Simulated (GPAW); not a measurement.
## F K-edge XANES of KZnF3 (Pm-3m)

What does one-electron theory with a core hole give for the F K edge of KZnF3 (Pm-3m)?

Main program and level: GPAW 26.7.0; X-ray absorption from dipole matrix elements to empty bands, plane-wave PAW RPBE.

## 1. The starting structure

The structure is cubic, space group Pm-3m (No. 221). The conventional cell has a = 4.050 Å, b = 4.050 Å, c = 4.050 Å, α = 90.00°, β = 90.00°, γ = 90.00°. Nearest to Zn lie 6 F at 2.02 Å. Nearest to K lie 12 F at 2.86 Å. Nearest to F lie 2 Zn at 2.02 Å and 4 K at 2.86 Å. Farther neighbours and most contacts between anions are not listed.

Coordinates:

```cif
data_structure
_symmetry_space_group_name_H-M 'P 1'
_symmetry_Int_Tables_number 1
_cell_length_a 4.0500
_cell_length_b 4.0500
_cell_length_c 4.0500
_cell_angle_alpha 90.000
_cell_angle_beta 90.000
_cell_angle_gamma 90.000
_cell_volume 66.43
loop_
_atom_site_label
_atom_site_type_symbol
_atom_site_fract_x
_atom_site_fract_y
_atom_site_fract_z
_atom_site_occupancy
Zn1 Zn 0.50000 0.50000 0.50000 1
K2 K 0.00000 0.00000 0.00000 1
F3 F 0.50000 0.00000 0.50000 1
F4 F 0.00000 0.50000 0.50000 1
F5 F 0.50000 0.50000 0.00000 1
```

## 2. Ground state of the crystal

A plain self-consistent run shows whether there is a gap, which decides the set-up of the core-hole run.

Contents of scf.py:

```python
import numpy as np
from ase import Atoms
from ase.parallel import parprint, paropen
from gpaw import GPAW, PW, FermiDirac, Mixer, MixerDif, setup_paths
from gpaw.test import gen
setup_paths.insert(0, '.')
gen('F', name='nch1s', xcname='RPBE', corehole=(1, 0, 0), write_xml=True)
from gpaw.mpi import world
world.barrier()

atoms = Atoms('ZnKF3',
    cell=[[4.05, 0, 0],
     [0, 4.05, 0],
     [0, 0, 4.05]],
    scaled_positions=[[0.5, 0.5, 0.5],
     [0, 0, 0],
     [0.5, 0, 0.5],
     [0, 0.5, 0.5],
     [0.5, 0.5, 0]],
    pbc=True)
atoms.calc = calc = GPAW(legacy_gpaw=True, mode=PW(500), xc='RPBE', setups={2: 'nch1s'},
    kpts={'size': (6, 6, 6), 'gamma': True}, occupations=FermiDirac(0.05),
    charge=0, mixer=Mixer(0.1, 5, 50), maxiter=150,
    convergence={'density': 0.0001}, txt='scf.txt')
energy = atoms.get_potential_energy() + calc.get_reference_energy()
ef = calc.get_fermi_level()
out = dict(energy=energy, fermi=ef, forces=atoms.get_forces().tolist())
parprint(f'all-electron energy {energy:.4f} eV, Fermi level {ef:.4f} eV')
ev = np.array([[calc.get_eigenvalues(k, s) for k in range(len(calc.get_ibz_k_points()))] for s in range(calc.get_number_of_spins())])
out['homo'], out['lumo'], out['counts'] = ev[ev < ef].max(), ev[ev > ef].min(), sorted(set((ev < ef).sum((0, 2)).tolist()))
out['filled'] = (ev[:, 0] < ef).sum(1).tolist()
import json
with paropen('out.json', 'w') as f:
    json.dump(out, f)
```

Run with:

```bash
> OMP_NUM_THREADS=1 mpirun -n 4 gpaw python scf.py
```

Numbers of over 12 decimals in the logs are rounded to 6 here.

What it wrote:

```text
Input parameters:
  convergence: {density: 0.0001}
  kpts: {gamma: True,
         size: (6, 6, 6)}
  maxiter: 150
  mixer: {backend: pulay,
          beta: 0.1,
          method: separate,
          nmaxold: 5,
          weight: 50}
  mode: {ecut: 500.0,
         name: pw}
  occupations: {fixmagmom: False,
                name: fermi-dirac,
                width: 0.05}
  setups: {2: nch1s}
  xc: RPBE

Initialize ...

[... PAW data sets ...]

Reference energy: -73402.968647  # eV

Spin-paired calculation

[... convergence settings ...]
Symmetries present (total): 16
  [... symmetry matrices ...]

216 k-points: 6 x 6 x 6 Monkhorst-Pack grid + [1/12,1/12,1/12]
40 k-points in the irreducible part of the Brillouin zone
       k-points in crystal coordinates                weights
   0:     0.00000000    0.00000000    0.00000000          1/216
   1:     0.00000000    0.16666667    0.00000000          2/216
   2:     0.00000000    0.33333333    0.00000000          2/216
   3:     0.00000000    0.50000000    0.00000000          1/216
   4:     0.16666667    0.00000000    0.00000000          4/216
   5:     0.16666667    0.00000000    0.16666667          4/216
   6:     0.16666667    0.16666667    0.00000000          8/216
   7:     0.16666667    0.16666667    0.16666667          8/216
   8:     0.16666667    0.33333333    0.00000000          8/216
   9:     0.16666667    0.33333333    0.16666667          8/216
          ...
  39:     0.50000000    0.50000000    0.50000000          1/216

Wave functions: Plane wave expansion
  Cutoff energy: 500.000 eV
  Number of coefficients (min, max): 1640, 1743
  Pulay-stress correction: 0.000000 eV/Ang^3 (de/decut=0.000000)
  Using FFTW library
  Wavefunction extrapolation:
    Improved wavefunction reuse through dual PAW basis

Occupation numbers: Fermi-Dirac:
  width: 0.0500  # eV

Eigensolver
   Davidson(niter=2)

Densities:
  Coarse grid: 21*21*21 grid
  Fine grid: 42*42*42 grid
  Total Charge: 0.000000

Density mixing:
  Method: separate
  Backend: pulay
  Linear mixing parameter: 0.1
  old densities: 5
  Width of damping distribution: 1.1
  Damping of long wavelength oscillations: 50

[... Hamiltonian set-up ...]
Number of atoms: 5
Number of atomic orbitals: 26
Number of bands in calculation: 26
Number of valence electrons: 42
Bands to converge: occupied

... initialized

Initializing position-dependent things.

Density initialized from atomic densities
Creating initial wave functions:
  26 bands from LCAO basis set

Positions:
   0 Zn     2.025000    2.025000    2.025000    ( 0.0000,  0.0000,  0.0000)
   1 K      0.000000    0.000000    0.000000    ( 0.0000,  0.0000,  0.0000)
   2 F      2.025000    0.000000    2.025000    ( 0.0000,  0.0000,  0.0000)
   3 F      0.000000    2.025000    2.025000    ( 0.0000,  0.0000,  0.0000)
   4 F      2.025000    2.025000    0.000000    ( 0.0000,  0.0000,  0.0000)

Unit cell:
           periodic     x           y           z      points  spacing
  1. axis:    yes    4.050000    0.000000    0.000000    21     0.1929
  2. axis:    yes    0.000000    4.050000    0.000000    21     0.1929
  3. axis:    yes    0.000000    0.000000    4.050000    21     0.1929

  Lengths:   4.050000   4.050000   4.050000
  Angles:   90.000000  90.000000  90.000000

Effective grid spacing dv^(1/3) = 0.1929

iter:   1   -20.035479
iter:   2   -19.359034   -0.83  -1.20
iter:   3   -18.603894   -0.57  -1.29
iter:   4   -18.949466   -0.61  -1.53
iter:   5   -18.641278   -1.41  -1.73
iter:   6   -18.644459   -2.50  -2.53
iter:   7   -18.646111c  -3.38  -2.68
iter:   8   -18.644273c  -3.20  -2.70
iter:   9   -18.644221c  -4.50  -3.42
iter:  10   -18.644108c  -4.38  -3.38
iter:  11   -18.644100c  -5.16  -3.97
iter:  12   -18.644100c  -5.39  -4.19c
iter:  13   -18.644101c  -5.52  -4.29c
iter:  14   -18.644102c  -5.66  -4.36c
iter:  15   -18.644102c  -5.79  -4.52c
iter:  16   -18.644102c  -5.93  -4.86c
iter:  17   -18.644102c  -6.05  -4.92c
iter:  18   -18.644102c  -6.19  -5.04c
[...]
iter:  26   -18.644102c  -7.11  -6.84c
iter:  27   -18.644102c  -7.22  -6.87c
iter:  28   -18.644102c  -7.33  -6.91c
iter:  29   -18.644102c  -7.43c -6.83c

Converged after 29 iterations.

Dipole moment: (-0.000000, -0.000000, -0.000000) |e|*Ang

Energy contributions relative to reference atoms: (reference = -73402.968647)

Kinetic:        +45.072180
Potential:      -38.331936
External:        +0.000000
XC:             -25.433652
Entropy (-ST):   -0.000000
Local:           +0.049305
SIC:             +0.000000
--------------------------
Free energy:    -18.644102
Extrapolated:   -18.644102

Showing only first 2 kpts
 Kpt  Band  Eigenvalues  Occupancy
  0    19      0.14627    2.00000
  0    20      0.14632    2.00000
  0    21      6.00370    0.00000
  0    22     11.71703    0.00000

  1    19      0.16533    2.00000
  1    20      0.16538    2.00000
  1    21      6.53273    0.00000
  1    22     11.09225    0.00000

Fermi level: 3.70503

Gap: 4.007 eV
Transition (v -> c):
  (s=0, k=39, n=20, [0.50, 0.50, 0.50]) -> (s=0, k=0, n=21, [0.00, 0.00, 0.00])
Direct/indirect transitions are different
Direct gap: 5.857 eV
Transition at: (s=0, k=0, n=20, [0.00, 0.00, 0.00])

Forces in eV/Ang:
  0 Zn    0.00000    0.00000    0.00000
  1 K    -0.00000    0.00000   -0.00000
  2 F    -0.00000    0.00000   -0.00000
  3 F     0.00000    0.00000    0.00000
  4 F     0.00000    0.00000    0.00000
Scalar-relativistic atomic RPBE calculation for F (Fluorine, Z=9)
Core hole in 1s state (1s occupation: 2.0)
300 radial gridpoints.
|------------------------------------------------|
|------------------------------------------------|
[... the atom generator's iteration count ...]

Energy contributions:
-------------------------
Kinetic:      +99.735750
XC:           -10.302593
Potential:   -189.258896
-------------------------
Total:        -99.825739

state      eigenvalue         ekin         rmax
-----------------------------------------------
1s^2.0 :   -24.393939    37.293231        0.114
2s^2.0 :    -1.101709     4.186505        0.764
2p^5.0 :    -0.406354     3.355256        0.709
-----------------------------------------------
(units: Bohr and Hartree)

Generating PAW setup
Kinetic energy of the core from tauc = 74.661857
Cutoffs:
rc(s)=1.200
rc(p)=1.200
rc(d)=1.200
rc(vbar)=1.080
rc(comp)=1.200
rc(nct)=1.200

Kinetic energy of the core states: 74.586462
Charge: 0.0
Core electrons: 2.0
Valence electrons: 7.0
Pseudo-core charge: 0.000365
Shape function alpha=6.944
Pseudo-electron charge 6.032137
state    eigenvalue         norm
--------------------------------
2s(2) :    -1.101709     1.064675
*s    :    -0.101709
2p(5) :    -0.406354     0.780484
*p    :     0.593646
*d    :     0.000000
--------------------------------

Diagonalizing with gridspacing h=0.050

state   all-electron     PAW
-------------------------------
2s:      -1.101709    -1.103406
2p:      -0.406354    -0.408474
*d:                    0.051277
*f:                    0.078236
-------------------------------
all-electron energy -73421.6127 eV, Fermi level 3.7050 eV
```

It took 20 s on 4 MPI ranks of Arm Neoverse V2, shared host; peak memory 0.18 GiB; 75 s of CPU time.

The mesh shows a gap of 4.01 eV, so the hole is first treated in a charged cell, without the excited electron.

## 3. Spectrum without a core hole, F atom 3

This cheap baseline ignores the attraction of the hole: it shows the absorber's empty states as they are in the ground state. The data set with a hole of occupation 0 only carries the core orbital.

The absorber has 2 Zn at 2.02 Å (linear, site symmetry 4/mmm).

Contents of xas.py:

```python
import numpy as np
from ase import Atoms
from ase.parallel import parprint, paropen
from gpaw import GPAW, PW, FermiDirac, Mixer, MixerDif, setup_paths
from gpaw.test import gen
setup_paths.insert(0, '.')
gen('F', name='nch1s', xcname='RPBE', corehole=(1, 0, 0), write_xml=True)
from gpaw.mpi import world
world.barrier()

atoms = Atoms('ZnKF3',
    cell=[[4.05, 0, 0],
     [0, 4.05, 0],
     [0, 0, 4.05]],
    scaled_positions=[[0.5, 0.5, 0.5],
     [0, 0, 0],
     [0.5, 0, 0.5],
     [0, 0.5, 0.5],
     [0.5, 0.5, 0]],
    pbc=True)
atoms.calc = calc = GPAW(legacy_gpaw=True, mode=PW(500), xc='RPBE', setups={2: 'nch1s'},
    kpts={'size': (6, 6, 6), 'gamma': True}, occupations=FermiDirac(0.02),
    charge=0, mixer=Mixer(0.1, 5, 50), maxiter=150,
    convergence={'density': 0.0001}, txt='scf.txt')
energy = atoms.get_potential_energy() + calc.get_reference_energy()
ef = calc.get_fermi_level()
out = dict(energy=energy, fermi=ef, forces=atoms.get_forces().tolist())
parprint(f'all-electron energy {energy:.4f} eV, Fermi level {ef:.4f} eV')
ev = np.array([[calc.get_eigenvalues(k, s) for k in range(len(calc.get_ibz_k_points()))] for s in range(calc.get_number_of_spins())])
out['homo'], out['lumo'], out['counts'] = ev[ev < ef].max(), ev[ev > ef].min(), sorted(set((ev < ef).sum((0, 2)).tolist()))
out['filled'] = (ev[:, 0] < ef).sum(1).tolist()

from ase.units import Ha
from gpaw.xas import dipole_matrix_elements
nb = int(calc.get_number_of_electrons() / 2) + 43
top, nb = nb, nb + 8 + nb // 12
nscf = calc.fixed_density(kpts={'size': (5, 5, 5), 'gamma': True}, nbands=nb,
    convergence={'bands': top, 'eigenstates': 1e-5}, maxiter=60, txt='nscf.txt')
cell = atoms.cell.array
ops = [cell.T @ U.T @ np.linalg.inv(cell.T) for U in nscf.wfs.kd.symmetry.op_scc]
filled = [21]  # bands filled in the ground state, by spin
E = np.arange(-25, 34, 0.1)
fwhm = np.interp(E, [4, 25], [0.9, 3.5])
Y, X, zero, highest = 0, 0, 1e9, 1e9
for spin in range(nscf.get_number_of_spins()):
    wfs = nscf.wfs
    A = dipole_matrix_elements(wfs.setups[2])
    eps = np.zeros((wfs.kd.nibzkpts, nb))
    d = np.zeros((3, A.shape[1], wfs.kd.nibzkpts, nb), complex)
    for kpt in wfs.kpt_u:
        if kpt.s == spin and 2 in kpt.P_ani:
            eps[kpt.k] = kpt.eps_n * Ha
            d[:, :, kpt.k] = (kpt.weight * wfs.nspins / 2) ** 0.5 * np.inner(A, kpt.P_ani[2])
    world.sum(eps)
    world.sum(d)
    T = np.einsum('amkn,bmkn->abkn', d, d.conj()).real
    T = sum(np.einsum('ai,ijkn,bj->abkn', R, T, R) for R in ops) / len(ops)
    empty = np.ones_like(eps, bool) & (np.arange(nb) >= filled[spin])
    zero, highest = min(zero, eps[empty].min()), min(highest, eps[:, top - 1].min())
    lines = [(eps, T, empty)] if spin == 0 else lines + [(eps, T, empty)]
for eps, T, empty in lines:
    f = np.einsum('aakn->akn', T).reshape(3, -1)
    x = eps.ravel() - zero
    w = np.interp(x, E, fwhm) / 2.35482
    g = np.exp(-0.5 * ((E[:, None] - x) / w) ** 2) / (w * (2 * np.pi) ** 0.5)
    Y = Y + (f * empty.ravel()) @ g.T
    X = X + (f * ~empty.ravel()) @ g.T
out.update(E=E.round(2).tolist(), xas=Y.tolist(), xes=X.tolist(), zero=zero, valid=highest - zero, nk=len(eps), nb=nb)
for i in range(0, len(E), 10):
    parprint(f'{E[i]:7.2f}', *(f'{v:10.3e}' for v in Y[:, i]))
import json
with paropen('out.json', 'w') as f:
    json.dump(out, f)
```

Run with:

```bash
> OMP_NUM_THREADS=1 mpirun -n 4 gpaw python xas.py
```

What it wrote:

```text
Input parameters:
  convergence: {density: 0.0001}
  kpts: {gamma: True,
         size: (6, 6, 6)}
  maxiter: 150
  mixer: {backend: pulay,
          beta: 0.1,
          method: separate,
          nmaxold: 5,
          weight: 50}
  mode: {ecut: 500.0,
         name: pw}
  occupations: {fixmagmom: False,
                name: fermi-dirac,
                width: 0.02}
  setups: {2: nch1s}
  xc: RPBE

Initialize ...

[...]
*p    :     0.593646
*d    :     0.000000
--------------------------------

Diagonalizing with gridspacing h=0.050

state   all-electron     PAW
-------------------------------
2s:      -1.101709    -1.103406
2p:      -0.406354    -0.408474
*d:                    0.051277
*f:                    0.078236
-------------------------------
all-electron energy -73421.6127 eV, Fermi level 3.7050 eV
[...]
32.00  4.996e-05  6.768e-05  4.996e-05
  33.00  5.005e-05  6.649e-05  5.005e-05
[key lines of the parts left out:]
Converged after 29 iterations.
Dipole moment: (-0.000000, -0.000000, -0.000000) |e|*Ang
Free energy:    -18.644102
Fermi level: 3.70503
```

Run time: 28 s. Hardware: 4 MPI ranks; peak memory 0.23 GiB; 1.9 min of CPU time.

The F K spectrum, F atom 3, no core hole (energy from the lowest empty level; intensity scaled to a mean of 1 over the first 20 eV):

```csv
E (eV),intensity
-2.0,0.00
-1.5,0.00
-1.0,0.00
-0.5,0.00
0.0,0.01
0.5,0.05
1.0,0.13
1.5,0.22
2.0,0.30
2.5,0.71
3.0,0.97
3.5,0.91
4.0,0.84
4.5,0.52
5.0,0.95
5.5,1.49
6.0,1.70
6.5,2.13
7.0,2.54
7.5,2.28
8.0,1.56
8.5,1.10
9.0,1.17
9.5,1.45
10.0,1.77
10.5,1.99
11.0,1.94
11.5,1.60
12.0,1.18
12.5,0.86
13.0,0.63
13.5,0.46
14.0,0.36
14.5,0.32
15.0,0.36
15.5,0.42
16.0,0.51
16.5,0.60
17.0,0.70
17.5,0.82
18.0,0.93
18.5,1.00
19.0,1.01
19.5,0.97
20.0,0.88
20.5,0.78
21.0,0.69
21.5,0.63
22.0,0.60
22.5,0.59
23.0,0.60
23.5,0.63
24.0,0.65
24.5,0.68
25.0,0.70
25.5,0.72
26.0,0.75
26.5,0.79
27.0,0.84
27.5,0.90
28.0,0.95
28.5,0.99
29.0,1.02
29.5,1.04
30.0,1.07
30.5,1.11
31.0,1.17
31.5,1.25
32.0,1.31
```

Main maxima below 24 eV (height): 2.9 eV (0.97), 3.7 eV (0.95), 7.1 eV (2.55), 10.7 eV (2.01) and 18.8 eV (1.02). A K edge sees empty p states on the absorber.

The same matrix elements for filled bands give the F K emission of F atom 3 (ground-state approximation; energy from the lowest empty level, largest value 1):

```csv
E (eV),emission
-24.00,0.00
-23.25,0.00
-22.50,0.00
-21.75,0.00
-21.00,0.00
-20.25,0.00
-19.50,0.00
-18.75,0.00
-18.00,0.00
-17.25,0.00
-16.50,0.00
-15.75,0.00
-15.00,0.00
-14.25,0.00
-13.50,0.00
-12.75,0.00
-12.00,0.00
-11.25,0.00
-10.50,0.01
-9.75,0.10
-9.00,0.20
-8.25,0.29
-7.50,0.15
-6.75,0.30
-6.00,1.00
-5.25,0.42
-4.50,0.10
-3.75,0.03
-3.00,0.00
-2.25,0.00
-1.50,0.00
-0.75,0.00
0.00,0.00
0.75,0.00
1.50,0.00
2.25,0.00
3.00,0.00
```

Emission maxima: -8.2 eV (0.29) and -6.0 eV (1.00).

## 4. Reference energy of the supercell

The photon energy needs a difference of total energies, so the cell and mesh of the coming hole run are first run without a hole.

scf.py, as its differences from that of step 2:

```diff
@@ -10,14 +10,29 @@
 
-atoms = Atoms('ZnKF3',
-    cell=[[4.05, 0, 0],
-     [0, 4.05, 0],
-     [0, 0, 4.05]],
-    scaled_positions=[[0.5, 0.5, 0.5],
+atoms = Atoms('Zn4K4F12',
+    cell=[[4.05, 4.05, 4.05],
+     [-4.05, 4.05, -4.05],
+     [-4.05, -4.05, 4.05]],
+    scaled_positions=[[0.5, 0, 0],
+     [0.5, 0.5, 0.5],
+     [0, 0, 0.5],
+     [0, 0.5, 0],
      [0, 0, 0],
+     [0, 0.5, 0.5],
      [0.5, 0, 0.5],
-     [0, 0.5, 0.5],
-     [0.5, 0.5, 0]],
+     [0.5, 0.5, 0],
+     [0.25, 0.75, 0],
+     [0.25, 0.25, 0.5],
+     [0.75, 0.75, 0.5],
+     [0.75, 0.25, 0],
+     [0.5, 0.25, 0.25],
+     [0.5, 0.75, 0.75],
+     [0, 0.25, 0.75],
+     [0, 0.75, 0.25],
+     [0.25, 0, 0.75],
+     [0.25, 0.5, 0.25],
+     [0.75, 0, 0.25],
+     [0.75, 0.5, 0.75]],
     pbc=True)
-atoms.calc = calc = GPAW(legacy_gpaw=True, mode=PW(500), xc='RPBE', setups={2: 'nch1s'},
-    kpts={'size': (6, 6, 6), 'gamma': True}, occupations=FermiDirac(0.05),
+atoms.calc = calc = GPAW(legacy_gpaw=True, mode=PW(500), xc='RPBE', setups={8: 'nch1s'},
+    kpts={'size': (3, 3, 3), 'gamma': True}, occupations=FermiDirac(0.02),
     charge=0, mixer=Mixer(0.1, 5, 50), maxiter=150,
```

Run with:

```bash
> OMP_NUM_THREADS=1 mpirun -n 4 gpaw python scf.py
```

What it wrote:

```text
Input parameters:
  convergence: {density: 0.0001}
  kpts: {gamma: True,
         size: (3, 3, 3)}
  maxiter: 150
  mixer: {backend: pulay,
          beta: 0.1,
          method: separate,
          nmaxold: 5,
          weight: 50}
  mode: {ecut: 500.0,
         name: pw}
  occupations: {fixmagmom: False,
                name: fermi-dirac,
                width: 0.02}
  setups: {8: nch1s}
  xc: RPBE

Initialize ...

[...]
2s(2) :    -1.101709     1.064675
*s    :    -0.101709
2p(5) :    -0.406354     0.780484
*p    :     0.593646
*d    :     0.000000
--------------------------------

Diagonalizing with gridspacing h=0.050

state   all-electron     PAW
-------------------------------
2s:      -1.101709    -1.103406
2p:      -0.406354    -0.408474
*d:                    0.051277
*f:                    0.078236
-------------------------------
all-electron energy -293686.4440 eV, Fermi level 3.7060 eV
[key lines of the parts left out:]
Converged after 26 iterations.
Dipole moment: (-0.000000, -0.000000, -0.000000) |e|*Ang
Free energy:    -74.569897
Fermi level: 3.70600
```

Wall time 83 s (4 MPI ranks); peak memory 0.39 GiB.

Reference energy: -293686.444 eV with the cores included.

(Part 1 of 3 ends here.)

[Banner, clock and machine lines of the logs are left out without a mark of their own.]

[Logs are printed without paths, hosts, clocks, repeated set-up lines and the standing remarks that a program may print on its own settings, such as how far it seeks lower states.]

[Hosts, paths, dates, database ids (printed as entryN), source tags and the programs' standing remarks are cut or masked in the printed files.]

[Lists of maxima count a maximum above −3 eV only where it reaches 4 % of the highest in the window and stands out from its surroundings by 2 % of it (1.5 % where it reaches 55 %); shoulders and weaker maxima are passed over, and of the rest the first, up to two pre-edge ones and the few strongest are named.]
